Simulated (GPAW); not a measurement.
# In chain with one bond drawn out by 1.4 Å: current against bias, fitted and tested on a withheld row

System: In chain with one bond drawn out by 1.4 Å, 10 In in the cell. Cell as run: a = 9.000, b = 9.000, c = 30.900 Å, angles 90.0, 90.0, 90.0°, 10 atoms.

Method: GPAW LCAO, PAW setups; Landauer transmission from Green's functions with principal layers (ASE), zero bias; GPAW LCAO, PAW setups; Landauer transmission from Green's functions with principal layers (ASE), zero bias (GPAW 26.7.0). Settings shared by all rows: szp(dzp) basis, PBE, grid spacing 0.2 Å, smearing width 0.1 eV, energies (-2, 2, 0.05) eV, broadening 0.0001 eV, 1×1×3 SCF mesh, 13 k-points along the leads, period 8.85 Å, temperature 500 K, stretch 1.4 Å. The geometry was built from estimated bond lengths and not relaxed, so the numbers describe this model structure. Spin-orbit coupling is left out, which matters for the heavy atoms here. The currents use the zero-bias T(E) throughout, which holds only while the bias is small against the distance to the nearest feature. Within about eight thermal energies of the Fermi level ln T(E) bends sharply from one computed energy to the next, or the lead's channel count changes, so the thermal averages, above all the thermopower, rest on an interpolation that may be rough.

Current through one cell, from the zero-bias transmission. not self-consistent under bias; the bias window is split evenly.

Computed values, one withheld:

```
bias (V)  current (μA)
     0.1           7.4
     0.2          14.6
     0.5          33.0
       1          59.4
     1.5             ?
       2         110.0
```

Fit the rows given and predict the current at bias = 1.5 V.

**Law.** With a transmission fixed at zero bias and a window split evenly, the current is odd in the bias: the first term is the conductance and the next ones follow the change of the transmission across the window. In symbols, I = c1 V + c3 V³ + c5 V⁵, with current in μA.

**Fit.** Least squares on 5 rows gives c1 = 70.095, c3 = -13.093 and c5 = 2.3297.

```
bias (V)  computed     fit  computed − fit
     0.1       7.4    7.00            0.40
     0.2      14.6   13.92            0.68
     0.5      33.0   33.48           -0.48
       1      59.4   59.33            0.07
       2     110.0  110.00            0.00
```

In this fit the linear term is a conductance of 0.905 G₀ (G₀ = 77.48 μS).

**Prediction.** At bias = 1.5 V the law predicts 78.64 μA. The computed value is 84.8 μA, 6.16 above the prediction (7.8 % of it). The row lies between fitted rows, so this is an interpolation. The miss is 15 times the rms residual of the fit, 0.42.

So the prediction fails: the law follows the fitted rows but not this one.

Run time: 39 s on 1 thread of Arm Neoverse V2, shared host (GPAW, transmission, PBE, LCAO, In, 10 atoms, k-mesh 1×1×3, basis szp(dzp), transverse mesh 1×1).

[Logs are printed without paths, hosts, clocks, repeated set-up lines and the standing remarks that a program may print on its own settings, such as how far it seeks lower states.]

[Hosts, paths, dates, database ids (printed as entryN), source tags and the programs' standing remarks are cut or masked in the printed files.]
